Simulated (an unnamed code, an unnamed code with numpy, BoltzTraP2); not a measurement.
# What limits the mobility in MgSnS2 (invented, alpha-NaFeO2 type)

Wanted: Fröhlich constants, polaron energies and a first estimate of mobilities in MgSnS2 (invented, alpha-NaFeO2 type). The cell was relaxed beforehand at this level; its volume lies 8.9 % over that of the starting entry.

Program: the unnamed code. Level of theory: DFT PBEsol, scalar-relativistic, plane waves, PAW. Results are calculated unless marked as measured.

**1. Starting point**

It takes space group R-3m (No. 166, trigonal). The conventional cell has a = 3.869 Å, b = 3.869 Å, c = 19.297 Å, α = 90.00°, β = 90.00°, γ = 120.00°. Nearest to Mg lie 6 S at 2.64 Å. Nearest to Sn lie 6 S at 2.87 Å. Nearest to S lie 3 Mg at 2.64 Å and 3 Sn at 2.87 Å. Farther neighbours and most contacts between anions are not listed.

**2. Tight relaxation**

The runs that follow take small differences, which need a base closer to rest than an ordinary relaxation gives.

input.yaml reads:

```yaml
crystal:
  lattice:
    - [1.9347157967, 1.117008686, 6.4324179715]
    - [-1.9347157967, 1.117008686, 6.4324179715]
    - [0.0, -2.234017372, 6.4324179715]
  atoms:
    - { symbol: Mg, position: [1.0, 0.0, 0.0] }
    - { symbol: Sn, position: [0.5, 0.5, 0.5] }
    - { symbol: S, position: [0.2602117489, 0.2602117489, 0.2602117489] }
    - { symbol: S, position: [0.7397882511, 0.7397882511, 0.7397882511] }
kpoints:
  mp_grid: { grid: [12, 12, 12] }
hamiltonian:
  xc: pbesol
scf:
  occupations: { method: fixed }
output:
  forces: true
  stress: true
  eigenvalues: true
  write_density: true
  write_potential: true
  elf: true
  volumetric_format: npy
relax:
  adjacent_minimum: "off"
  f_tol: 0.001
  max_steps: 60
  cell: { stress_tol: 0.01 }
```

On the command line:

```
dft run input.yaml --threads 2 --pin off --max-ram 5120MiB --backend cpu --events-out ev --progress --plain --runs-dir out
```

Numbers of over 12 decimals in the logs are rounded to 6 here.

Output:

```text
[...]
cell:  # Å, volume = 83.4076 Å³
    - [1.934585, 1.116933, 6.433379]
    - [-1.934585, 1.116933, 6.433379]
    - [0, -2.233866, 6.433379]
  atoms:
    - { symbol: Mg, position: [1.000000, 0.0, 5.551115123125783e-17] }
    - { symbol: Sn, position: [0.500000, 0.500000, 0.500000] }
    - { symbol: S, position: [0.260222, 0.260222, 0.260222] }
    - { symbol: S, position: [0.739778, 0.739778, 0.739778] }
[key lines of the parts left out:]
SCF converged after 5 iterations
Free energy (F): -9635.197650 eV
Fermi energy:    8.740725 eV
P = ⅓ Tr σ = -0.0032 GPa (-0.032 kbar)
```

Wall time 19 s (2 threads of Intel Xeon Platinum 8488C (Sapphire Rapids), shared host); peak memory 0.65 GiB.

Little changed from the start: no atom moved by 0.005 Å and no cell edge by 0.1 %.

Numbers from this step:

```
free energy                         : -9635.1976 eV
pressure                            : -0.003243 GPa
energy per atom                     : -2408.7994 eV
volume per atom                     : 20.85 Å³
VBM k                               : -0.5, -0.5, -0.5
CBM k                               : 0, -0.5, -0.5
gap on the ground-state mesh        : 0.3907 eV
direct gap on the ground-state mesh : 0.7879 eV
```

**3. Curvature at the band edges**

Central differences along 13 directions give the curvature at each extremum. Two step lengths are used, which the caption names.

input.yaml reads:

```yaml
crystal:
  lattice:
    - [1.9345851029, 1.11693323, 6.4333790378]
    - [-1.9345851029, 1.11693323, 6.4333790378]
    - [0.0, -2.2338664599, 6.4333790378]
  atoms:
    - { symbol: Mg, position: [1.0, 0.0, 0.0] }
    - { symbol: Sn, position: [0.5, 0.5, 0.5] }
    - { symbol: S, position: [0.2602223733, 0.2602223733, 0.2602223733] }
    - { symbol: S, position: [0.7397776267, 0.7397776267, 0.7397776267] }
kpoints:
  mp_grid: { grid: [12, 12, 12] }
hamiltonian:
  xc: pbesol
scf:
  occupations: { method: gaussian, width: 0.01 }
  n_extra_bands: 10
output:
  eigenvalues: true
  eigenstates:
    kpoints:
      - [0.0, -0.5, -0.5]
      - [0.00246319, -0.50246319, -0.5]
      - [0.001422124, -0.498577876, -0.502844247]
      - [0.008191233, -0.491808767, -0.491808767]
      - [0.002747332, -0.500736145, -0.502011186]
      - [0.000736145, -0.502747332, -0.497988814]
      - [0.007533815, -0.495949662, -0.494207924]
      - [-0.004050338, -0.507533815, -0.505792076]
      [... 204 more points cut here ...]
checkpoint:
  read: start.run
  write: ck
  compress: false
  write_wavefunctions: false
  write_every: 100000
```

Output:

```text
Warning: checkpoint.read: basis.xc_grid differs: saved 2, current 1 (points along each axis for each point of the dense box; where the key is left out runs that use forces, runs that use the stress, dielectric runs by a finite field, finite-displacement phonons, runs of phonons.displacement_patterns under a GGA or a meta-GGA, phonons by method: dfpt, dielectric runs by the response, runs on support functions, runs on [...]
[...]
--- Band table (eV; the first three rows and the last of 189) ---
  k-point 0: bands = [... 14 lower, 6.1392, 6.3787, 6.3787, 6.4019, 9.8723, 11.2132, 11.2132, 13.0007, ... 6 higher]
  k-point 1: bands = [... 14 lower, 6.0648, 6.2360, 6.3072, 7.2098, 10.1500, 10.8191, 11.3144, 13.3338, ... 6 higher]
  k-point 2: bands = [... 14 lower, 5.8807, 6.1190, 6.1504, 7.7067, 10.2030, 10.8355, 11.5411, 13.2741, ... 6 higher]
  k-point 188: bands = [... 14 lower, 6.0142, 6.4924, 6.4924, 8.7407, 9.5287, 11.5635, 11.5635, 12.0763, ... 6 higher]
[key lines of the parts left out:]
SCF converged after 7 iterations
Free energy (F): -9635.197675 eV
Fermi energy:    8.935923 eV
```

Elapsed: 12 s, on 2 threads; peak memory 0.65 GiB; 24 s of CPU time.

Numbers from this step:

```yaml
free_energy: -9635.1977 eV
gap: 0.3907 eV
least_direct_gap_at_the_extrema: 0.7879 eV
```

Principal masses from central differences at 0.008 and 0.03 1/Å; none where several bands meet, where no mass tensor could be fitted or where the gap at the point is too small for a parabola. Band extrema:

```csv
band,point,k1,k2,k3,valleys in the zone,degeneracy,E - E_VBM (eV),direct gap there (eV),m1 (m_e),m2 (m_e),m3 (m_e),DOS mass of one valley (m_e),conductivity mass (m_e),non-parabolicity (1/eV)
conduction,F,0,-0.5,-0.5,3,1,0.3907,2.933,0.177,0.263,2.13,0.463,0.303,-
conduction,"(0.23,0.5,0.77)",0.2286,-0.5,-0.2286,6,1,0.58,2.754,0.212,0.431,0.511,0.36,0.334,-
conduction,L,0,0,-0.5,3,1,0.679,2.3,0.198,0.233,0.676,0.315,0.277,-
valence,T,-0.5,-0.5,-0.5,1,1,0,0.7879,0.146,0.831,0.831,0.466,0.324,-
```

The refined gap is 0.391 eV, within a few meV of the value on the ground-state mesh.

**4. Deformation potentials**

Levels of different cells share no zero. Differences between bands need none; single edges are taken against a deep semicore band.

This step: DFT PBEsol, scalar-relativistic, plane waves, PAW (unnamed code with numpy post-processing).

Numbers from this step:

- modulus for uniform scaling (Voigt): 69 GPa
- conduction volume potential: 2.163 eV, from the deepest semicore band
- valence volume potential: -1.601 eV, from the deepest semicore band
- longitudinal constants: 108.5, 108.5, 110.7 GPa, along x, y and z of the run's Cartesian frame, ions relaxed
- effective acoustic potentials: 4.42, 2.12 eV, electrons and holes, as the scattering model takes them: the volume part, with a shear part where a uniaxial potential or b and d were obtained; below cubic symmetry the r.m.s. over the strain directions that were run, each counted once
- bulk modulus: 68.9 GPa
- volume deformation potential of the gap: 3.763 eV, dE_gap/dlnV
- pressure coefficient of the gap: -58.6 meV/GPa

Central differences at +-0.005; hydro per unit volume strain; mean over a degenerate set; potential at the nuclei: smooth potential under a Gaussian of 0.2 Å, mean over atoms; neither reference gives absolute potentials. Deformation, by row:

```csv
strain,band,point,kx (Å⁻¹),ky (Å⁻¹),kz (Å⁻¹),"dE/d(strain), from the electrostatic potential at the nuclei (eV)",the same from the deepest semicore band (eV),lowest branch less the mean (eV),highest branch less the mean (eV)
hydro,conduction,F,0.812,0.469,-0.326,-,2.163,-,-
hydro,conduction,"(0.23,0.5,0.77)",0.441,0.763,-0.488,-,2.236,-,-
hydro,conduction,L,0,0.938,-0.163,-,1.939,-,-
hydro,valence,T,0,0,-0.488,-,-1.601,-,-
xx,conduction,F,0.812,0.469,-0.326,-,6.402,-,-
xx,conduction,F,0,-0.938,-0.326,-,1.647,-,-
xx,conduction,"(0.23,0.5,0.77)",0.441,0.763,-0.488,-,5.011,-,-
xx,conduction,"(0.23,0.5,0.77)",0.881,0,-0.488,-,3.904,-,-
xx,conduction,L,0,0.938,-0.163,-,-2.899,-,-
xx,conduction,L,0.812,-0.469,-0.163,-,3.923,-,-
xx,valence,T,0,0,-0.488,-,-1.005,-,-
zz,conduction,F,0.812,0.469,-0.326,-,-3.301,-,-
zz,conduction,"(0.23,0.5,0.77)",0.441,0.763,-0.488,-,-2.684,-,-
zz,conduction,L,0,0.938,-0.163,-,2.436,-,-
zz,valence,T,0,0,-0.488,-,-2.826,-,-
```

One per cent more volume, by uniform scaling, moves the gap of 0.39 eV by +38 meV.

**5. Linear response at Γ**

Polar scattering is set by the two dielectric constants and the longitudinal optical modes, which linear response at the zone centre gives.

This step: DFT PBEsol, scalar-relativistic, plane waves, PAW (unnamed code).

input.yaml, the sections that differ from step 3:

```yaml
scf:
  occupations: { method: fixed }
output:
  eigenvalues: true
phonons:
  method: dfpt
  dielectric: true
  rigid_motions: translations
# crystal, kpoints, hamiltonian: as in step 3
# checkpoint: removed
```

Output:

```text
[...]
Crystal: 4 atoms, lattice volume = 83.408 Å³
Basis set: ecut = 420 eV, 1665 PW (Γ), exchange–correlation on 96×96×96 points (8 copies of the dense FFT grid, shifted against one another)
Bands: 22, of which v1, the nominal top of the filled ones, is band 18 counted from 1 (17 counted from 0)
Symmetry: 12 space group operations
k-points: 476 of 1728 (irreducible under 2 space group operations, time reversal used)
[...]
optical modes at Γ + LO–TO along q̂ = [1.0000, 0.0000, 0.0000]:
      ω (cm⁻¹)  modes    IR ((D/Å)²/amu)
[...]
optical modes at Γ + LO–TO along q̂ = [0.0000, 1.0000, 0.0000]:
      ω (cm⁻¹)  modes    IR ((D/Å)²/amu)
[...]
optical modes at Γ + LO–TO along q̂ = [0.0000, 0.0000, 1.0000]:
      ω (cm⁻¹)  modes    IR ((D/Å)²/amu)
[...]
201.59      2            35.4204
        214.03      1             3.5382
        253.27      1             0.0000
        319.78      1            25.2390
[key lines of the parts left out:]
SCF converged after 8 iterations
Free energy (F): -9635.197650 eV
Fermi energy:    8.740730 eV
```

Elapsed: 8.7 min, on 2 threads; peak memory 3.7 GiB; 17 min of CPU time.

This step gave:

```yaml
free_energy: -9635.1976 eV
cbm_k: -0.5, -0.5, 0
point_group: -3m
gap_on_the_ground_state_mesh: 0.3906 eV
```

ε∞:

```
10.01  0.00  0.00
 0.00 10.01  0.00
 0.00  0.00 10.80
```

ε₀ (ions relaxed, fixed cell):

```
60.52  0.00  0.00
 0.00 60.52  0.00
 0.00  0.00 46.44
```

Born charge (rows field, columns displacement) (e), principal values of the symmetric part by kind of site:

```csv
atom,atoms with these values,low,middle,high,mean
Mg1,1,2.82,2.82,3.58,3.07
Sn2,1,2.88,3.97,3.97,3.60
S3,2,-3.39,-3.39,-3.23,-3.34
```

In full for S3:

```
-3.39  0.00  0.00
 0.00 -3.39  0.00
 0.00  0.00 -3.23
```

Transverse modes. Infrared lines, with heights relative to the strongest:

```csv
position (cm⁻¹),label,"IR intensity ((D/A)^2/amu), degenerate modes summed, relative"
78,Eu,54
132,A2u,64
191,Eg,0.0
202,Eu,100
250,A2u,18
253,A1g,0.0
```

No LO-TO term; unit eigenvectors of the mass-weighted matrix. Modes at Γ, with each element's share of the kinetic energy:

```csv
mode,frequency (cm⁻¹),symmetry,Mg %,Sn %,S %
1,0.0,-,12,57,31
2,0.0,-,12,57,31
3,0.0,-,12,57,31
4,78.5,Eu,10,42,48
5,78.5,Eu,10,42,48
6,132.0,A2u,7,24,69
7,190.9,Eg,0,0,100
8,190.9,Eg,0,0,100
9,201.6,Eu,78,0,21
10,201.6,Eu,78,0,21
11,250.0,A2u,81,18,0
12,253.3,A1g,0,0,100
```

Displacements in mode 4 (78.5 cm⁻¹), the largest set to 1:
```
Mg1  0.04 -0.74  0.00
Sn2 -0.04  0.69  0.00
S3   0.06 -1.00  0.00
S4   0.06 -1.00  0.00
```

Displacements in mode 11 (250.0 cm⁻¹), the largest set to 1:
```
Mg1  0.00  0.00  1.00
Sn2  0.00  0.00 -0.22
S3   0.00  0.00  0.02
S4   0.00  0.00  0.02
```

The ions raise the dielectric constant from 10.3 to 55.8, as means over the axes. At Γ itself the modes leave out the LO-TO term; with it the longitudinal polar modes lie above their transverse partners.

**6. Models fed with these numbers**

The masses and dielectric data now enter closed formulas: Feynman's polaron for polar coupling, and, with the potentials and the stiffness, relaxation times for acoustic, polar and impurity scattering.

This step: DFT PBEsol, scalar-relativistic, plane waves, PAW (unnamed code with numpy post-processing).

Numbers from this step:

```
electron hydrogenic level          : 1.32 meV, effective-mass donor or acceptor, conductivity mass and static constant
electron bohr radius               : 97.6 Å
hole hydrogenic level              : 1.42 meV, effective-mass donor or acceptor, conductivity mass and static constant
hole bohr radius                   : 91.1 Å
Fröhlich estimate of the gap shift : -75.9 meV, zero-point, weak-coupling estimate
Wannier exciton binding            : 20.2, 0.683 meV, with eps_inf and with eps_static
```

Parabolic valleys; elastic rates added, polar scattering with in-scattering (Rode's ladder). Electrons at 300 K, model:

```csv
n = N_ionised (cm^-3),mobility (cm²/Vs),|S| (uV/K),conductivity (S/cm),power factor (uW/cm K²)
1.00e15,140,1047,0.0225,0.0247
1.00e16,140,849,0.225,0.162
1.00e17,140,651,2.24,0.949
1.00e18,136,455,21.8,4.52
1.00e19,124,268,198,14.2
1.00e20,121,116,1930,26.2
```

Parabolic valleys; elastic rates added, polar scattering with in-scattering (Rode's ladder). Holes at 300 K, model:

```csv
n = N_ionised (cm^-3),mobility (cm²/Vs),|S| (uV/K),conductivity (S/cm),power factor (uW/cm K²)
1.00e15,136,954,0.0217,0.0198
1.00e16,136,756,0.217,0.124
1.00e17,135,558,2.16,0.672
1.00e18,130,363,20.8,2.75
1.00e19,115,189,185,6.6
1.00e20,153,63,2460,9.87
```

Isotropic Froehlich model, one effective LO mode; binding, v, w, mass and radius near 0 K, while the mobility takes v and w at 300 K. Polarons, by row:

```csv
carrier,Froehlich alpha,alpha hw (meV),Feynman binding energy (meV),v,w,model mass v²/w² (band masses),radius (Å),Hellwarth mobility at 300 K (cm²/Vs)
electron,1.05,37.9,38.6,3.06,2.81,1.19,37.3,95.7
hole,1.05,38,38.7,3.07,2.81,1.19,37.2,89
```

300 K, model. The mobility by carriers; values in cm²/Vs:

```csv
carriers (cm^-3),"electron, mobility","hole, mobility"
1.0e15,140,136
1.0e16,140,136
1.0e17,140,135
1.0e18,136,130
1.0e19,124,115
1.0e20,121,153
```

Models at n = N_ionised = 1e16 cm^-3; no intervalley or optical deformation scattering. Table of electron mobility by temperature; values in cm²/Vs:

```csv
temperature (K),Hellwarth polaron,acoustic,polar optical,impurity,total
100,819,18600,3730,3.2e5,2940
150,272,10100,789,5.3e5,718
200,161,6570,342,7.6e5,322
300,95.7,3580,147,1.3e6,140
400,73.2,2320,97.9,1.8e6,93.6
500,61.7,1660,78,2.5e6,74
700,49.6,1000,60.4,3.8e6,56.1
```

Models at n = N_ionised = 1e16 cm^-3; no intervalley or optical deformation scattering. Table of hole mobility by temperature; values in cm²/Vs:

```csv
temperature (K),Hellwarth polaron,acoustic,polar optical,impurity,total
100,762,74800,3490,3.0e5,3210
150,253,40700,738,4.9e5,718
200,150,26500,320,7.1e5,315
300,89,14400,137,1.2e6,136
400,68.1,9360,91.6,1.7e6,90.6
500,57.4,6690,72.9,2.3e6,72
700,46.1,4040,56.5,3.6e6,55.5
```

Formulas: α = (e²/4πε₀ħ)(1/ε∞ − 1/ε₀)√(m/2ħω) with the density-of-states mass of one valley; Feynman's variational v and w at temperature (Ōsaka), with Hellwarth's mobility on the conductivity mass; acoustic rate ∝ D² kT g(E)/C; Brooks–Herring impurities; elastic rates added at each energy, and the polar term solved with its in-scattering on Rode's ladder of energies E ± ħω; hydrogenic level 13.6 eV · m/ε₀² on the conductivity mass. The relaxation-time rows were computed again from the same inputs, since a first pass had left out the in-scattering and read low.

The models took:

| Item | Value |
| --- | --- |
| masses from | DFT PBEsol, scalar-relativistic, plane waves, PAW  |
| coupling from | DFT PBEsol, scalar-relativistic, plane waves, PAW  |
| ε∞ | 10.27  |
| ε static | 55.83  |
| LO energy | 36.16 meV, effective (Hellwarth-Biaggio B) |
| longitudinal modulus | 109.2 GPa |
| potential reference | deepest semicore band  |
| electron DOS mass | 0.463 m_e, one valley and band |
| electron conductivity mass | 0.303 m_e |
| electron valleys or bands | 3  |
| electron deformation potential | 4.42 eV (0.5 at least) |
| hole DOS mass | 0.466 m_e, one valley and band |
| hole conductivity mass | 0.324 m_e |
| hole valleys or bands | 1  |
| hole deformation potential | 2.12 eV (0.5 at least) |

**7. Summary of results**

| Item | Value |
| --- | --- |
| electron polaron | α = 1.05, binding 38.6 meV, Hellwarth mobility (polar modes) 95.7 cm²/Vs at 300 K |
| hole polaron | α = 1.05, binding 38.7 meV, Hellwarth mobility (polar modes) 89 cm²/Vs at 300 K |
| electron mobility, model, 300 K, 1e17 cm⁻³ | 140 cm²/Vs |
| hole mobility, model, 300 K, 1e17 cm⁻³ | 135 cm²/Vs |
| electron hydrogenic level | 1.32 meV, effective-mass donor or acceptor, conductivity mass and static constant |
| electron bohr radius | 97.6 Å |
| hole hydrogenic level | 1.42 meV, effective-mass donor or acceptor, conductivity mass and static constant |
| hole bohr radius | 91.1 Å |
| Fröhlich estimate of the gap shift | -75.9 meV, zero-point, weak-coupling estimate |
| Wannier exciton binding | 20.2, 0.683 meV, with eps_inf and with eps_static |

What this shows: The relaxation-time mobilities include in-scattering, computed again from the inputs after a first pass without it. Both carriers couple with intermediate strength, and form large polarons of raised mass. The continuum model cannot tell whether a carrier traps itself on a few atoms, as holes do in many halides and oxides. With so small a gap the lightly doped rows ignore the carriers excited across it. Two models stand side by side: the polaron model dresses the carrier and counts polar modes alone, while the relaxation-time model keeps the bare mass and adds acoustic and impurity scattering, so their mobilities need not agree. Hellwarth's formula also reads low where kT is well under the phonon energy, by about 3kT/2ħω. For electrons at 300 K and 1e16 cm⁻³ the polar optical scattering limits the model's mobility. For holes at 300 K and 1e16 cm⁻³ the polar optical scattering limits the model's mobility. The masses differ strongly by direction, which one averaged mobility hides. These are closed-form models on parabolic, isotropic bands, good for trends. They leave out intervalley, optical deformation and piezoelectric scattering, so where polar coupling is weak the mobilities can be several times too high, for holes up to ten times. Semilocal functionals usually give gaps that are too small, and light masses that are too light along with them. Spin–orbit coupling is left out, which can shift and split bands of the heavier elements. The structure was built on a prototype and is not known to exist; its stability against other structures was not tested. Below cubic symmetry pressure strains the axes unequally, so the pressure coefficient is built from the potentials along the axes and differs from −a/B.

[Launcher and loader lines and one remark on files are left out of these logs.]

[Logs are printed without paths, hosts, clocks, repeated set-up lines and the standing remarks that a program may print on its own settings, such as how far it seeks lower states.]

[Hosts, paths, dates, database ids (printed as entryN), source tags and the programs' standing remarks are cut or masked in the printed files.]
